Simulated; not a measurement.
# A ladder of settings on random alloy of the zinc-blende AlAs-InAs line, x = 0.125 (64 atoms), part 2 of 3

One fixed geometry of random alloy of the zinc-blende AlAs-InAs line, x = 0.125 (64 atoms) is solved on a ladder of settings. A setting counts as converged where the r.m.s. difference of forces stays under 1 % of the r.m.s. force.

Kohn-Sham DFT, PBE, PAW (set soft_2), plane waves.

The cell: 28 Al, 32 As and 4 In. The host structure and its lattice constant were typed by rule, without a check against the phase diagram. The Brillouin zone is sampled at Γ only, in a cell whose shortest periodic width is 12 Å.

So far. Step 3 (Support functions medium): Forces differ from the reference by 0.26 meV/Å r.m.s., 0.056 % of their size, well within a tolerance of 1 %; the energy by -0.70 meV/atom. It took 99 s and 13 cycles; the reference's time can't be set against it, since the two runs asked for unlike analyses. The two runs also began from different starting densities, which bears on cycles and time.

### Step 5. Dispersion D3(BJ)

Semilocal functionals miss long-range dispersion, so a term for it is added. Such a term doesn't depend on the density, so the levels stay.

This step: Kohn-Sham DFT, PBE+D3(BJ), PAW (set soft_2), plane waves.

Input file input.yaml:

```yaml
crystal:
  lattice:
    - [11.575, 0.0, 0.0]
    - [0.0, 11.575, 0.0]
    - [0.0, 0.0, 11.575]
  atoms:
    [... the 64 atom lines of step 2 ...]
kpoints:
  mp_grid: { grid: [1, 1, 1] }
hamiltonian:
  xc: pbe
  dispersion: d3bj
scf:
  occupations: { method: gaussian, width: 0.025 }
output:
  forces: true
  stress: true
  populations: true
  dos:
    method: { smearing: { sigma: 0.1 } }
    de: 0.1
    projected: { site_lists: { Al: [Al], As: [As], In: [In] } }
  eigenvalues: true
```

Started as:

```console
$ dft run input.yaml --threads 4 --pin off --max-ram 8192MiB --backend cpu --events-out ev --progress --plain --runs-dir out
```

Numbers of over 12 decimals in the logs are rounded to 6 here.

What it wrote:

```text
[...]
Crystal: 64 atoms, lattice volume = 1550.826 Å³
Basis set: ecut = 420 eV, 30551 PW (Γ), exchange–correlation on 160×160×160 points (8 copies of the dense FFT grid, shifted against one another)
Bands: 372, of which v1, the nominal top of the filled ones, is band 308 counted from 1 (307 counted from 0)
Symmetry: 1 space group operations
[...]
k-points: 1
[...]
SCF iter   1: F=—  HF=-192880.387664 eV  |F-HF|=—  |Δ(HF+E_count)|=         —  Δρ=7.03e-4  dr2=1.24e-2  ethr=1.77e-3  ⟨swp⟩=6.0  Hψ=1428  notcnv=0  defer=6
[...]
SCF iter   6: F=—  HF=-192880.383632 eV  |F-HF|=—  |Δ(HF+E_count)|=   2.54e-6  Δρ=3.99e-6  dr2=4.11e-7  ethr=6.68e-10  ⟨swp⟩=2.0  Hψ=624  notcnv=0  defer=47
SCF iter   7: F=-192880.383633 eV  HF=-192880.383633 eV  |F-HF|=2.57e-8  |Δ(HF+E_count)|=   3.72e-7  Δρ=1.58e-6  dr2=6.93e-8  ethr=1.62e-11  ⟨swp⟩=11.0  Hψ=1575  notcnv=0
SCF 1 converged in 7 iterations: F = -192880.383633 eV  dr2 = 6.93e-8
[...]
SCF converged after 7 iterations
Free energy (F): -192880.383633 eV
[...]
Internal energy: -192880.383633 eV  (E = F + TS)
E sigma→0 (E₀):  -192880.383633 eV
Fermi energy:    6.921700 eV
[...]
Σ components = -192880.383633   (vs F -192880.383633, Δ=0.00e0)
--- Forces (eV/Å), atoms counted from 1 ---
  atom   1  Al    -0.45600674     0.16358136    -0.04359806
  atom   2  As     0.37403218    -0.15719715     0.34100267
  atom   3  Al    -0.38517091     0.17808700    -0.23816270
  atom   4  As    -0.93457848    -1.08572509     1.37986141
[...]
atom  64  As     0.00937325    -0.08659616     0.00122740
  max |Σ_I F_I| component: 4.39e-6 eV/Å
--- Stress (GPa, compression-positive) ---
       -1.789674       0.026622      -0.061126
        0.026622      -1.791972       0.107727
       -0.061126       0.107727      -1.821133
  P = ⅓ Tr σ = -1.8009 GPa (-18.009 kbar)
--- Band table (eV) ---
[...]
--- Löwdin populations: 64 sites ---
  site symbol       q [e]
     0     Al      2.5893
     1     As     15.3595
     2     Al      2.5911
[...]
63     As     15.3603
  spilling = 0.002554 (of n_electrons = 616.000000)
```

The job ended after 18 s (4 threads of Arm Neoverse V2, shared host; peak memory 1.9 GiB; 70 s of CPU time).

Forces differ from the reference by 1.0 meV/Å r.m.s., 0.22 % of their size; the pressure by -2.2 GPa.

### Step 6. Support functions high

The cell is solved in localised support functions.

This step: Kohn-Sham DFT, PBE, PAW (set soft_2), localised support functions (high).

input.yaml, the sections that differ from step 5:

```yaml
hamiltonian:
  xc: pbe
scf:
  occupations: { method: gaussian, width: 0.025 }
  eigensolver: { kind: { support_functions: { accuracy: high } } }
  max_iter: 150
output:
  forces: true
  stress: true
  populations: true
  dos:
    method: { smearing: { sigma: 0.08 } }
    de: 0.1
    projected: { site_lists: { Al: [Al], As: [As], In: [In] } }
# crystal, kpoints: as in step 5
```

What it wrote:

```text
[...]
Crystal: 64 atoms, lattice volume = 1550.826 Å³
Basis set: ecut = 420 eV, 30551 PW (Γ), exchange–correlation on 180×180×180 points (8 copies of the dense FFT grid, shifted against one another)
Bands: 370, of which v1, the nominal top of the filled ones, is band 308 counted from 1 (307 counted from 0)
Symmetry: 1 space group operations
k-points: 1
[...]
SCF iter   1: F=—  HF=-192840.692467 eV  |F-HF|=—  |Δ(HF+E_count)|=         —  Δρ=3.09e-2  dr2=1.44e1  ethr=1.00e-1
[...]
SCF iter  16: F=—  HF=-192860.950385 eV  |F-HF|=—  |Δ(HF+E_count)|=   1.10e-4  Δρ=5.45e-7  dr2=5.96e-9  ethr=2.02e-12  κ⁻¹=1.4e-5(r=7)
SCF iter  17: F=-192860.950446 eV  HF=-192860.950446 eV  |F-HF|=1.58e-8  |Δ(HF+E_count)|=   6.11e-5  Δρ=3.15e-7  dr2=1.68e-9  ethr=1.00e-12
SCF 1 converged in 17 iterations: F = -192860.950804 eV  dr2 = 1.68e-9
[...]
SCF converged after 17 iterations
[...]
Free energy (F): -192860.950804 eV
[...]
Internal energy: -192860.950804 eV  (E = F + TS)
E sigma→0 (E₀):  -192860.950804 eV
Fermi energy:    6.921511 eV
[...]
Σ components = -192860.950804   (vs F -192860.950804, Δ=0.00e0)
--- Forces (eV/Å), atoms counted from 1 ---
  atom   1  Al    -0.45588409     0.16304355    -0.04305463
  atom   2  As     0.37364880    -0.15936962     0.34132368
  atom   3  Al    -0.38496140     0.17819722    -0.23743405
  atom   4  As    -0.93326208    -1.08508705     1.37669256
[...]
atom  64  As     0.00951705    -0.08763122     0.00129175
  max |Σ_I F_I| component: 2.92e-5 eV/Å
--- Stress (GPa, compression-positive) ---
        0.426175       0.026519      -0.060645
        0.026518       0.423630       0.107477
       -0.060645       0.107477       0.394875
  P = ⅓ Tr σ = 0.4149 GPa (4.149 kbar)
--- Band table (eV) ---
[...]
--- Löwdin populations: 64 sites ---
  site symbol       q [e]
     0     Al      2.5892
     1     As     15.3595
     2     Al      2.5910
[...]
63     As     15.3603
  spilling = 0.002557 (of n_electrons = 616.000000)
[...]
```

Run time: 7.5 min. Hardware: 4 threads; peak memory 7.2 GiB; 30 min of CPU time.

The program notes that no search for missed states was made.

Keys that differ from the reference: support_functions.accuracy = "high" and scf.max_iter = 150.

Forces differ from the reference by 0.09 meV/Å r.m.s., 0.020 % of their size, well within a tolerance of 1 %; the energy by -0.70 meV/atom. It took 7.5 min and 17 cycles; the reference's time can't be set against it, since the two runs asked for unlike analyses. The two runs also began from different starting densities, which bears on cycles and time.

### Step 7. Another setting: scf.occupations.method = "cold"

Changed here: scf.occupations.method = "cold".

This step: Kohn-Sham DFT, PBE, PAW (set soft_2), plane waves.

input.yaml, the sections that differ from step 6:

```yaml
scf:
  occupations: { method: cold, width: 0.025 }
output:
  forces: true
  stress: true
  populations: true
  dos:
    method: { smearing: { sigma: 0.08 } }
    de: 0.1
    projected: { site_lists: { Al: [Al], As: [As], In: [In] } }
  eigenvalues: true
# crystal, kpoints, hamiltonian: as in step 6
```

What it wrote:

```text
[...]
Crystal: 64 atoms, lattice volume = 1550.826 Å³
Basis set: ecut = 420 eV, 30551 PW (Γ), exchange–correlation on 160×160×160 points (8 copies of the dense FFT grid, shifted against one another)
Bands: 372, of which v1, the nominal top of the filled ones, is band 308 counted from 1 (307 counted from 0)
Symmetry: 1 space group operations
[...]
k-points: 1
[...]
SCF iter   1: F=—  HF=-192860.909779 eV  |F-HF|=—  |Δ(HF+E_count)|=         —  Δρ=7.03e-4  dr2=1.24e-2  ethr=1.77e-3  ⟨swp⟩=6.0  Hψ=1428  notcnv=0  defer=6
[...]
SCF iter   6: F=—  HF=-192860.905746 eV  |F-HF|=—  |Δ(HF+E_count)|=   2.54e-6  S|Δr|=    0.00e0  Δρ=3.99e-6  dr2=4.11e-7  ethr=6.68e-10  ⟨swp⟩=2.0  Hψ=624  notcnv=0  defer=47
SCF iter   7: F=-192860.905747 eV  HF=-192860.905747 eV  |F-HF|=2.57e-8  |Δ(HF+E_count)|=   3.72e-7  S|Δr|=    0.00e0  Δρ=1.58e-6  dr2=6.93e-8  ethr=1.62e-11  ⟨swp⟩=11.0  Hψ=1575  notcnv=0
SCF 1 converged in 7 iterations: F = -192860.905747 eV  dr2 = 6.93e-8
[...]
SCF converged after 7 iterations
[...]
Free energy (F): -192860.905747 eV
[...]
Internal energy: -192860.905747 eV  (E = F + TS)
E sigma→0 (E₀):  -192860.905747 eV
Fermi energy:    6.939377 eV
Step filling:    the computed levels leave a gap of 1.3656 eV = 54.6 smearing widths at the electron count; against every level under it full and every level over it empty, smearing changes F+E_penalty+E_count by +0.00e0 meV and its σ→0 estimate by +0.00e0 meV
[...]
Σ components = -192860.905747   (vs F -192860.905747, Δ=0.00e0)
--- Forces (eV/Å), atoms counted from 1 ---
  atom   1  Al    -0.45588192     0.16304240    -0.04303309
  atom   2  As     0.37362267    -0.15938434     0.34132565
  atom   3  Al    -0.38497359     0.17820230    -0.23741218
  atom   4  As    -0.93345814    -1.08529739     1.37692076
[...]
atom  64  As     0.00952872    -0.08764255     0.00126140
  max |Σ_I F_I| component: 4.39e-6 eV/Å
--- Stress (GPa, compression-positive) ---
        0.426349       0.026485      -0.060693
        0.026484       0.423760       0.107463
       -0.060693       0.107463       0.395028
  P = ⅓ Tr σ = 0.4150 GPa (4.150 kbar)
--- Band table (eV) ---
[...]
--- Löwdin populations: 64 sites ---
  site symbol       q [e]
     0     Al      2.5893
     1     As     15.3595
     2     Al      2.5911
[...]
63     As     15.3603
  spilling = 0.002554 (of n_electrons = 616.000000)
```

Elapsed: 19 s, on 4 threads; peak memory 1.9 GiB; 73 s of CPU time.

Forces differ from the reference by 0 meV/Å r.m.s., 0 % of their size. The change had no effect here: energy, forces and cycles are those of the reference.

### Step 8. All settings compared

Differences are against the plane-wave reference (Kohn-Sham DFT, PBE, PAW (set soft_2), plane waves), whose r.m.s. force component is 0.461 eV/Å. Energies are set beside the reference only for runs with its functional, potentials and electron count. The program adds a Pulay correction for the finite basis to its stress, so pressure follows the cutoff otherwise than in a code without one. Times are for 4 threads of Arm Neoverse V2, shared host. The reference's time includes grids, which some other runs skip.

| run | Δ force, r.m.s. (meV/Å) | share of r.m.s. force (%) | Δ energy (meV/atom) | Δ pressure (GPa) | Δ gap (eV) | cycles | time | host memory (GiB) |
| --- | --- | --- | --- | --- | --- | --- | --- | --- |
| reference | - | - | - | - | - | 7 | 17 s | 1.9 |
| support functions medium | 0.256 | 0.0556 | -0.700 | 0.0073 | 0.0013 | 13 | 99 s | 2.6 |
| cutoff 200 eV | 31.6 | 6.85 | 2961 | 1.00 | -0.162 | 9 | 7.9 s | 0.88 |
| dispersion D3(BJ) | 1.02 | 0.222 | - | -2.22 | 0 | 7 | 18 s | 1.9 |
| support functions high | 0.09 | 0.0196 | -0.704 | -2.0e-4 | 0 | 17 | 7.5 min | 7.2 |
| scf.occupations.method = "cold" | 0 | 0 | 0 | 0 | 0 | 7 | 19 s | 1.9 |

### Step 9. What the reference run shows

With the settings judged, the reference run is read for its physics.

Length of the force by element:

| element | coordination | atoms | mean length of the force (eV/Å) | spread | least | most |
| --- | --- | --- | --- | --- | --- | --- |
| Al | all | 28 | 0.299 | 0.147 | 0.133 | 0.696 |
| As | all | 32 | 0.865 | 0.639 | 0.0882 | 2.32 |
| In | all | 4 | 0.383 | 0.184 | 0.142 | 0.622 |

Löwdin charges by element (they lack the spilled electrons, 0.025 e an atom on average):

| element | coordination | atoms | mean charge (e) | spread | least | most |
| --- | --- | --- | --- | --- | --- | --- |
| Al | all | 28 | 0.409 | 0.0029 | 0.404 | 0.416 |
| As | all | 32 | -0.350 | 0.0118 | -0.361 | -0.317 |
| In | all | 4 | 0.328 | 8.0e-4 | 0.327 | 0.329 |

Charge against the make-up of the first shell:

| In neighbours of As | atoms | mean charge (e) |
| --- | --- | --- |
| 0 | 18 | -0.359 |
| 1 | 12 | -0.341 |
| 2 | 2 | -0.32 |

Density of states as counts of states in windows of 1 eV (from the Fermi level), total and the larger projections:

| from (eV) | to (eV) | total | As p | Al p | Al s | As s |
| --- | --- | --- | --- | --- | --- | --- |
| -14 | -13 | 0.0 | 0.0 | 0.0 | 0.0 | 0.0 |
| -13 | -12 | 2.1 | 0.0 | 0.0 | 0.6 | 1.3 |
| -12 | -11 | 34.4 | 0.8 | 6.2 | 3.8 | 21.5 |
| -11 | -10 | 27.6 | 0.2 | 5.5 | 1.0 | 19.5 |
| -10 | -7 | 0.0 | 0.0 | 0.0 | 0.0 | 0.0 |
| -7 | -6 | 12.7 | 6.7 | 1.1 | 2.9 | 0.1 |
| -6 | -5 | 36.5 | 18.8 | 2.3 | 12.1 | 1.8 |
| -5 | -4 | 5.5 | 3.1 | 0.2 | 1.3 | 0.8 |
| -4 | -3 | 56.1 | 33.7 | 14.9 | 3.3 | 1.4 |
| -3 | -2 | 25.4 | 17.6 | 6.8 | 0.0 | 0.0 |
| -2 | -1 | 49.9 | 37.8 | 10.1 | 0.0 | 0.0 |
| -1 | 0 | 6.0 | 5.3 | 0.4 | 0.0 | 0.0 |
| 0 | 1 | 9.4 | 0.1 | 3.9 | 1.6 | 2.3 |
| 1 | 2 | 24.3 | 3.2 | 8.2 | 6.7 | 2.3 |
| 2 | 3 | 35.6 | 7.2 | 10.6 | 6.9 | 3.5 |
| 3 | 4 | 32.0 | 6.9 | 17.0 | 0.2 | 0.1 |

Between -26 and -14 eV lie 40 more states.

The stored curve holds about 296 of the 616 electrons; the rest, give or take the few that broadening carries across the Fermi level, lie in deeper levels below its range.

The levels nearest the highest filled one (over half full), pooled over k-points and spins:

| level less the highest filled one (eV) | occupation |
| --- | --- |
| -0.808 | 2 |
| -0.799 | 2 |
| -0.785 | 2 |
| -0.03 | 2 |
| -0.0292 | 2 |
| 0 | 2 |
| 1.37 | 0 |
| 1.43 | 0 |
| 1.46 | 0 |
| 1.49 | 0 |
| 1.77 | 0 |
| 1.77 | 0 |

Electrostatic potential energy in the ac plane at fractional y = 0.248, with atoms of Al and In within 0.2 Å of it. With pseudopotentials it is smooth inside the atoms' cores, unlike the true potential.

Ten even steps from '0' (-21 eV) to '9' (11 eV), each cell a mean:
```
999997445437999999999853453589999
999998644468999999999876445789999
999999888889999999999998888999999
778999999999988766789999999999887
346899999999985100268999999998753
644799999999972000038999999998535
534799999999972000048999999998634
457899999999986312478999999999864
889999999999998877889999999999988
999998877789999999999987667899999
999998533358999999999861001589999
999986346436899999999730000279999
999997335447999999999840000379999
999998654568999999999874213689999
999999988899999999999988888899999
778999999999998777889999999999887
335899999999986433478999999999753
643799999999974365358999999998635
534799999999974354368999999998634
457899999999987544689999999999864
889999999999999888899999999999998
999998877789999999999988778899999
999998533358999999999874334689999
999996346436899999999853663489999
```
Columns run along a (11.6 Å; values clipped at the 3rd and 97th percentile), rows up along c (11.6 Å). Atoms in or near the plane, at fractional coordinates: Al at (0.00, 0.25), Al at (0.25, 0.00), Al at (0.00, 0.75), Al at (0.25, 0.50), Al at (0.50, 0.25), Al at (0.75, 0.00), In at (0.50, 0.75), In at (0.75, 0.50).

Valence density in the ac plane at fractional y = 0.248, with atoms of Al and In within 0.2 Å of it. It is the smooth field of the valence electrons, not physical close to the nuclei.

Values in units of 1e0 e/Å³, 13 rows by 16 columns, each cell a mean:
```
0.0 0.1 0.2 0.2 0.1 0.2 0.1 0.0 0.0 0.1 0.2 0.2 0.1 0.2 0.1 0.0
0.1 0.1 0.1 0.1 0.1 0.2 0.2 0.1 0.1 0.1 0.1 0.1 0.1 0.2 0.2 0.1
0.1 0.2 0.1 0.0 0.0 0.1 0.2 2.0 3.3 0.5 0.1 0.0 0.0 0.1 0.2 0.2
0.1 0.2 0.1 0.0 0.0 0.1 0.3 3.5 5.9 0.7 0.1 0.0 0.0 0.1 0.1 0.1
0.1 0.2 0.1 0.1 0.1 0.1 0.2 0.3 0.4 0.2 0.1 0.1 0.1 0.1 0.1 0.1
0.0 0.1 0.2 0.2 0.2 0.2 0.1 0.0 0.0 0.1 0.2 1.2 1.7 0.3 0.1 0.0
0.0 0.1 0.1 0.1 0.1 0.2 0.1 0.0 0.0 0.1 0.3 4.4 6.9 0.7 0.1 0.0
0.1 0.1 0.1 0.2 0.2 0.2 0.1 0.1 0.1 0.1 0.2 0.6 0.8 0.3 0.1 0.1
0.2 0.2 0.1 0.1 0.1 0.1 0.2 0.2 0.2 0.2 0.1 0.1 0.1 0.1 0.2 0.2
0.1 0.2 0.1 0.0 0.0 0.1 0.1 0.1 0.1 0.2 0.1 0.0 0.0 0.1 0.1 0.1
0.2 0.2 0.1 0.0 0.0 0.1 0.2 0.2 0.2 0.2 0.1 0.1 0.0 0.1 0.1 0.2
0.1 0.1 0.2 0.1 0.1 0.1 0.1 0.1 0.1 0.1 0.2 0.1 0.1 0.1 0.1 0.1
0.0 0.1 0.2 0.1 0.1 0.2 0.1 0.0 0.0 0.1 0.1 0.1 0.1 0.2 0.1 0.0
```
Columns run along a (11.6 Å), rows up along c (11.6 Å). Atoms in or near the plane, at fractional coordinates: Al at (0.00, 0.25), Al at (0.25, 0.00), Al at (0.00, 0.75), Al at (0.25, 0.50), Al at (0.50, 0.25), Al at (0.75, 0.00), In at (0.50, 0.75), In at (0.75, 0.50).

Mean Löwdin charges: Al +0.41, As -0.35, In +0.33 e. Charges this small depend on the projection, at times even in sign. The charge on As changes by +0.019 e for each In neighbour that takes the place of another kind, on average.

(Part 2 of 3 ends here.)

[Logs are printed without paths, hosts, clocks, repeated set-up lines and the standing remarks that a program may print on its own settings, such as how far it seeks lower states.]

[Hosts, paths, dates, database ids (printed as entryN), source tags and the programs' standing remarks are cut or masked in the printed files.]
